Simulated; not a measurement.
Computed results, one entry a study.

```
Stack of W2CO2 MXene under W2COF MXene, shifted by a third of the diagonal in a 
1.0
     3.11782    0.00000    0.00000
    -1.55891    2.70012    0.00000
     0.00000    0.00000   30.01619
O W C F
3 4 2 1
Direct
  0.33333 0.66667 0.29984
  0.66667 0.33333 0.44822
  0.00000 0.00000 0.70016
  0.66667 0.33333 0.33741
  0.33333 0.66667 0.41050
  0.00000 0.00000 0.59334
  0.66667 0.33333 0.66381
  0.00000 0.00000 0.37400
  0.33333 0.66667 0.62327
  0.66667 0.33333 0.54402
# method: plane-wave DFT, PBE-D4, built-in PAW (and 2 further levels or steps)
# program: unnamed code
# settings of one run: cutoff 420 eV, 18×18×1 k-mesh, smearing width 0.05 eV, 2 layers, PAW set soft 2
# cost: 11 runs, 12 min in all on 8 threads of Intel Xeon Platinum 8259CL at 2.50GHz (Skylake/Cascade Lake), shared host (the runs of this entry)
# notes: The program’s warnings: xc potential rough in thin density. There is no gap over 0.03 eV, with or without the field. The first relaxation ran with spin and lost its moment, and the later runs have none; other magnetic states were not tried. Spin-orbit coupling is left out, which matters for the bands of elements this heavy. The MXene’s terminations sit over the metal atoms of its far layer; the site over carbon or nitrogen, which some compounds prefer, was not run.
# gap without field: none
# work function, upper face: 5.29 eV
# step between the vacuum levels: -0.584 eV
# equivalent conductor thickness, atoms held: 12.9 Å
# equivalent conductor thickness, atoms relaxed: 13.2 Å
```

[Logs are printed without paths, hosts, clocks, repeated set-up lines and the standing remarks that a program may print on its own settings, such as how far it seeks lower states.]

[Hosts, paths, dates, database ids (printed as entryN), source tags and the programs' standing remarks are cut or masked in the printed files.]

[Maps of the electrostatic potential energy from the program leave out the sawtooth potential of an applied field or a dipole correction, so their vacuum need not be flat; planar profiles and work functions include it.]
